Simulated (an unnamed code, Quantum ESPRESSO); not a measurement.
# KAgCl2 (invented, started as alpha-NaFeO2): band edges in two programs, part 2 of 5

Wanted: the same band-edge quantities of KAgCl2 (invented, started as alpha-NaFeO2) from two programs at one cell.

Quantum ESPRESSO 7.5 and the unnamed code; DFT PBE, scalar-relativistic, plane waves, GBRV ultrasoft pseudopotentials (the session's first sound run).

So far, gap on the ground-state mesh (eV): step 2 (ground state, Quantum ESPRESSO) 2.55.

## (3) Bands over the whole zone, Quantum ESPRESSO

Transport needs the bands over the whole zone. They are solved at fixed density on 12×12×12 points, with empty bands.

nscf.in

```
&CONTROL
  verbosity = 'high'
  calculation = 'nscf'
  prefix      = 'x'
  outdir      = './tmp'
  pseudo_dir  = './pseudo'
/
&SYSTEM
  nbnd = 31
  ibrav       = 0
  nat         = 4
  ntyp        = 3
  ecutwfc     = 40.0
  ecutrho     = 240.0
  occupations = 'fixed'
/
&ELECTRONS
  diago_full_acc = .true.
  diago_thr_init = 1.0d-9
  conv_thr         = 1.0d-12
  mixing_beta      = 0.7
  electron_maxstep = 100
/
ATOMIC_SPECIES
 K      39.0983  K.upf
 Ag    107.8682  Ag.upf
 Cl     35.4500  Cl.upf
CELL_PARAMETERS angstrom
     2.115477599    1.221371561    6.713040759
    -2.115477599    1.221371561    6.713040759
     0.000000000   -2.442743122    6.713040759
ATOMIC_POSITIONS crystal
 K      0.000000000   0.000000000   0.000000000
 Ag     0.500000000   0.500000000   0.500000000
 Cl     0.238412762   0.238412762   0.238412762
 Cl     0.761587238   0.761587238   0.761587238
K_POINTS automatic
 12 12 12 0 0 0
```

Started as:

```
> OMP_NUM_THREADS=1 mpirun -n 4 pw.x -nk 4 -in nscf.in > nscf.out
```

Output:

```text
[banner, memory and clock lines left out]
Program PWSCF v.7.5

     Atomic positions and unit cell read from directory:
     ./tmp/x.save/

     Message from routine setup:
     using ibrav=0 with symmetry is DISCOURAGED, use correct ibrav instead

     G-vector sticks info

     bravais-lattice index     =            0
     lattice parameter (alat)  =      13.4996  a.u.
     unit-cell volume          =     702.3011 (a.u.)^3
     number of atoms/cell      =            4
     number of atomic types    =            3
     number of electrons       =        42.00
     number of Kohn-Sham states=           31
     kinetic-energy cutoff     =      40.0000  Ry
     charge density cutoff     =     240.0000  Ry
     Exchange-correlation=  SLA  PW   PBX  PBC
                           (   1   4   3   4   0   0   0)

     celldm(1)=  13.499565  celldm(2)=   0.000000  celldm(3)=   0.000000
     celldm(4)=   0.000000  celldm(5)=   0.000000  celldm(6)=   0.000000

     crystal axes: (cart. coord. in units of alat)
               a(1) = (   0.296133   0.170973   0.939720 )
               a(2) = (  -0.296133   0.170973   0.939720 )
               a(3) = (   0.000000  -0.341945   0.939720 )

     reciprocal axes: (cart. coord. in units 2 pi/alat)
               b(1) = (  1.688428  0.974814  0.354716 )
               b(2) = ( -1.688428  0.974814  0.354716 )
               b(3) = (  0.000000 -1.949628  0.354716 )

     PseudoPot. # 1 for K  read from file:
     ./pseudo/K.upf
     Pseudo is Ultrasoft + core correction, Zval =  9.0
     Using radial grid of  841 points,  6 beta functions with:
                l(1) =   0
                l(2) =   0
                l(3) =   1
                l(4) =   1
                l(5) =   2
                l(6) =   2
     Q(r) pseudized with  6 coefficients,  rinner =    1.500   1.500   1.500
                                                       1.500   1.500

     PseudoPot. # 2 for Ag read from file:
     ./pseudo/Ag.upf
     Pseudo is Ultrasoft + core correction, Zval = 19.0
     Using radial grid of  887 points,  6 beta functions with:
                l(1) =   0
                l(2) =   0
                l(3) =   1
                l(4) =   1
                l(5) =   2
                l(6) =   2
     Q(r) pseudized with  6 coefficients,  rinner =    1.300   1.300   1.300
                                                       1.300   1.300

     PseudoPot. # 3 for Cl read from file:
     ./pseudo/Cl.upf
     Pseudo is Ultrasoft + core correction, Zval =  7.0
     Using radial grid of  909 points,  6 beta functions with:
                l(1) =   0
                l(2) =   0
                l(3) =   1
                l(4) =   1
                l(5) =   2
                l(6) =   2
     Q(r) pseudized with  8 coefficients,  rinner =    1.300   1.300   1.300
                                                       1.300   1.300

     atomic species   valence    mass     pseudopotential
     K                 9.00    39.09830     K ( 1.00)
     Ag               19.00   107.86820     Ag( 1.00)
     Cl                7.00    35.45000     Cl( 1.00)

     12 Sym. Ops., with inversion, found

   Cartesian axes

     site n.     atom                  positions (alat units)
         1        K      tau(   1) = (   0.0000000   0.0000000   0.0000000  )
         2        Ag     tau(   2) = (   0.0000000   0.0000000   1.4095797  )
         3        Cl     tau(   3) = (   0.0000000   0.0000000   0.6721236  )
         4        Cl     tau(   4) = (  -0.0000000   0.0000000   2.1470358  )

   Crystallographic axes

     site n.     atom                  positions (cryst. coord.)
         1        K      tau(   1) = (  0.0000000  0.0000000  0.0000000  )
         2        Ag     tau(   2) = (  0.5000000  0.5000000  0.5000000  )
         3        Cl     tau(   3) = (  0.2384128  0.2384128  0.2384128  )
         4        Cl     tau(   4) = (  0.7615872  0.7615872  0.7615872  )

     number of k points=   189
                       cart. coord. in units 2pi/alat
        k(    1) = (   0.0000000   0.0000000   0.0000000), wk =   0.0011574
        k(    2) = (   0.0000000  -0.1624690   0.0295596), wk =   0.0069444
        k(    3) = (   0.0000000  -0.3249381   0.0591193), wk =   0.0069444
        k(    4) = (   0.0000000  -0.4874071   0.0886789), wk =   0.0069444
        k(    5) = (   0.0000000  -0.6498762   0.1182386), wk =   0.0069444
        k(    6) = (   0.0000000  -0.8123452   0.1477982), wk =   0.0069444
        [...]

                       cryst. coord.
        k(    1) = (   0.0000000   0.0000000   0.0000000), wk =   0.0011574
        k(    2) = (   0.0000000   0.0000000   0.0833333), wk =   0.0069444
        k(    3) = (   0.0000000   0.0000000   0.1666667), wk =   0.0069444
        k(    4) = (   0.0000000   0.0000000   0.2500000), wk =   0.0069444
        k(    5) = (   0.0000000   0.0000000   0.3333333), wk =   0.0069444
        k(    6) = (   0.0000000   0.0000000   0.4166667), wk =   0.0069444
        [...]

     Dense  grid:    44127 G-vectors     FFT dimensions: (  72,  72,  72)

     Smooth grid:    23967 G-vectors     FFT dimensions: (  60,  60,  60)

     The potential is recalculated from file :
     ./tmp/x.save/charge-density

     negative rho (up, down):  2.952E-02 0.000E+00
     Starting wfcs are   29 randomized atomic wfcs +    2 random wfcs

     Band Structure Calculation
     Davidson diagonalization with overlap

     Computing kpt #:     1  of    48 on this pool

     Computing kpt #:     2  of    48 on this pool

     Computing kpt #:     3  of    48 on this pool

     Computing kpt #:     4  of    48 on this pool

     Computing kpt #:     5  of    48 on this pool

     Computing kpt #:     6  of    48 on this pool

     Computing kpt #:     7  of    48 on this pool
     c_bands:  1 eigenvalues not converged

     Computing kpt #:     8  of    48 on this pool

     Computing kpt #:     9  of    48 on this pool

     Computing kpt #:    10  of    48 on this pool

     Computing kpt #:    11  of    48 on this pool

     Computing kpt #:    12  of    48 on this pool

     Computing kpt #:    13  of    48 on this pool

     Computing kpt #:    14  of    48 on this pool

     Computing kpt #:    15  of    48 on this pool

     Computing kpt #:    16  of    48 on this pool

[...]
Computing kpt #:    41  of    48 on this pool

     Computing kpt #:    42  of    48 on this pool

     Computing kpt #:    43  of    48 on this pool

     Computing kpt #:    44  of    48 on this pool

     Computing kpt #:    45  of    48 on this pool

     Computing kpt #:    46  of    48 on this pool

     Computing kpt #:    47  of    48 on this pool

     Computing kpt #:    48  of    48 on this pool

     ethr =  1.00E-09,  avg # of iterations = 53.0

     End of band structure calculation

          k = 0.0000 0.0000 0.0000 (  2953 PWs)   bands (ev):

   -84.6288 -48.1764 -48.1351 -48.1351 -24.1471  -9.4824  -9.3508  -7.6033
    -7.6033  -7.4166   1.0159   1.4598   1.4598   2.8731   2.8731   2.9172
     2.9172   3.0965   3.1909   4.3078   4.3078   6.9689   9.7801  11.0901
    12.2628  12.2628  12.9202  12.9202  13.4489  13.4489  13.8002

          k = 0.0000-0.1625 0.0296 (  2979 PWs)   bands (ev):

   -84.6288 -48.1765 -48.1354 -48.1352 -24.1463  -9.4780  -9.3397  -7.6065
    -7.6054  -7.4288   1.0616   1.4660   1.4747   2.6132   2.7094   2.9544
     3.0585   3.0765   3.2433   4.2801   4.2973   7.1703   9.8928  11.1006
    12.1504  12.2966  12.4833  13.0643  13.4998  13.5007  14.1620

          k = 0.0000-0.3249 0.0591 (  2994 PWs)   bands (ev):

   -84.6288 -48.1764 -48.1357 -48.1354 -24.1439  -9.4613  -9.3147  -7.6145
    -7.6099  -7.4603   1.1761   1.4812   1.5154   2.2148   2.5355   2.8973
     3.0460   3.1623   3.2957   4.1779   4.2789   7.6661  10.1529  11.0909
    11.7521  12.3133  12.4488  13.3046  13.5385  13.7532  14.4178

          k = 0.0000-0.4874 0.0887 (  3002 PWs)   bands (ev):

   -84.6288 -48.1765 -48.1359 -48.1355 -24.1407  -9.4306  -9.2891  -7.6252
    -7.6184  -7.4984   1.2828   1.4926   1.5691   1.8999   2.3986   2.7825
     3.0076   3.1844   3.2961   4.0572   4.2774   8.2318  10.2989  11.0227
    11.7533  12.3632  12.7326  13.4267  13.6172  14.2764  14.4122

     [... levels at further points cut ...]
          k =-0.0000 0.0000-0.5321 (  2984 PWs)   bands (ev):

   -84.6288 -48.1765 -48.1353 -48.1353 -24.1471  -9.5979  -9.2125  -7.6038
    -7.6038  -7.4446   1.3361   1.5091   1.5091   2.4790   2.7790   2.7790
     2.8760   2.8760   3.2173   4.4158   4.4158   7.9405   9.1593  10.6095
    11.9262  11.9262  12.5873  12.5873  14.3722  15.2672  15.2672

     highest occupied, lowest unoccupied level (ev):     4.4158    6.9689

     XML data file, pseudopotentials, collected wavefunctions
```

This step gave:

| Property | Result |
| --- | --- |
| gap on the band mesh | 2.553 eV |

(Continued in part 3 of 5.)

[Launcher and loader lines and one remark on files are left out of these logs.]

[Logs are printed without paths, hosts, clocks, repeated set-up lines and the standing remarks that a program may print on its own settings, such as how far it seeks lower states.]

[Hosts, paths, dates, database ids (printed as entryN), source tags and the programs' standing remarks are cut or masked in the printed files.]
